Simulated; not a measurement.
## Pb2C (model cell, started as cuprite), mode at q = (0, -0.5, -0.5) of 278.5i cm⁻¹, pattern of space group no. 49: energy from the parent against largest atomic shift, fitted and tested on a withheld row

System: Pb2C (model cell, started as cuprite), mode at q = (0, -0.5, -0.5) of 278.5i cm⁻¹, pattern of space group no. 49, 4 C and 8 Pb in the cell. Cell as run: a = 5.312, b = 7.512, c = 7.512 Å, angles 90.0, 90.0, 90.0°, 12 atoms. From the study “What Pb2C (model cell, started as cuprite) distorts into”.

Method: DFT PBEsol, scalar-relativistic, plane waves, PAW. Settings shared by all rows: cutoff 420 eV, Methfessel-Paxton occupations, smearing width 0.15 eV. Each path keeps the symmetry of its pattern, so a lower phase may lie along a pattern not tried. Spin-orbit coupling is left out, which can matter for the heavy elements here. The starting cell was built on a prototype and not taken from a measurement, so the phase need not exist.

The table, with one value held back:

```csv
largest atomic shift (Å),energy from the parent (meV/atom)
0,0.00
0.04,-1.20
0.08,-3.80
0.14,-8.56
0.22,-12.08
0.32,?
0.45,50.27
```

Fit the rows given and predict the energy from the parent at largest atomic shift = 0.32 Å.

**Law.** Measured from the parent, where it is zero, the energy is expanded in even powers of the amplitude, as for a mode whose two signs are alike. In symbols, E = c2 u² + c4 u⁴ + c6 u⁶, with energy from the parent in meV/atom.

**Fit.** Least squares on 5 rows gives c2 = -599.472, c4 = 8201.4 and c6 = -19827.8.

```csv
largest atomic shift (Å),computed,fit,computed − fit
0.04,-1.20,-0.938,-0.262
0.08,-3.80,-3.506,-0.294
0.14,-8.56,-8.748,0.188
0.22,-12.08,-12.050,-0.030
0.45,50.27,50.270,0.000
```

The quadratic term is negative, so the parent is unstable along this mode; the fit's minimum lies at u = 0.208 Å, 12.2 meV/atom down.

**Prediction.** At largest atomic shift = 0.32 Å the law predicts 3.322 meV/atom. The computed value is -1.74 meV/atom, 5.062 below the prediction. The row lies between fitted rows, so this is an interpolation. The miss is 26 times the rms residual of the fit, 0.196.

So the prediction fails: the law follows the fitted rows but not this one.

Measured cost of this study's runs, whether or not they are used above (PBEsol, Pb2C, cutoff 420 eV), all on 8 threads of Arm Neoverse V2, shared host:

| run | atoms | k-mesh | q-mesh | runs | wall time |
| --- | --- | --- | --- | --- | --- |
| SCF | 6 | 4×4×4 | – | 1 | 1.3 s |
| cell relaxation | 6 | 6×6×6 | – | 3 | 2.9 to 6.1 s each |
| DFPT phonons | 6 | 6×6×6 | 2×2×2 | 1 | 89 s |
| SCF | 12 | 6×4×4 | – | 15 | 3.8 to 6.8 s each |
| cell relaxation | 12 | 6×4×4 | – | 1 | 82 s |

[Logs are printed without paths, hosts, clocks, repeated set-up lines and the standing remarks that a program may print on its own settings, such as how far it seeks lower states.]

[Hosts, paths, dates, database ids (printed as entryN), source tags and the programs' standing remarks are cut or masked in the printed files.]
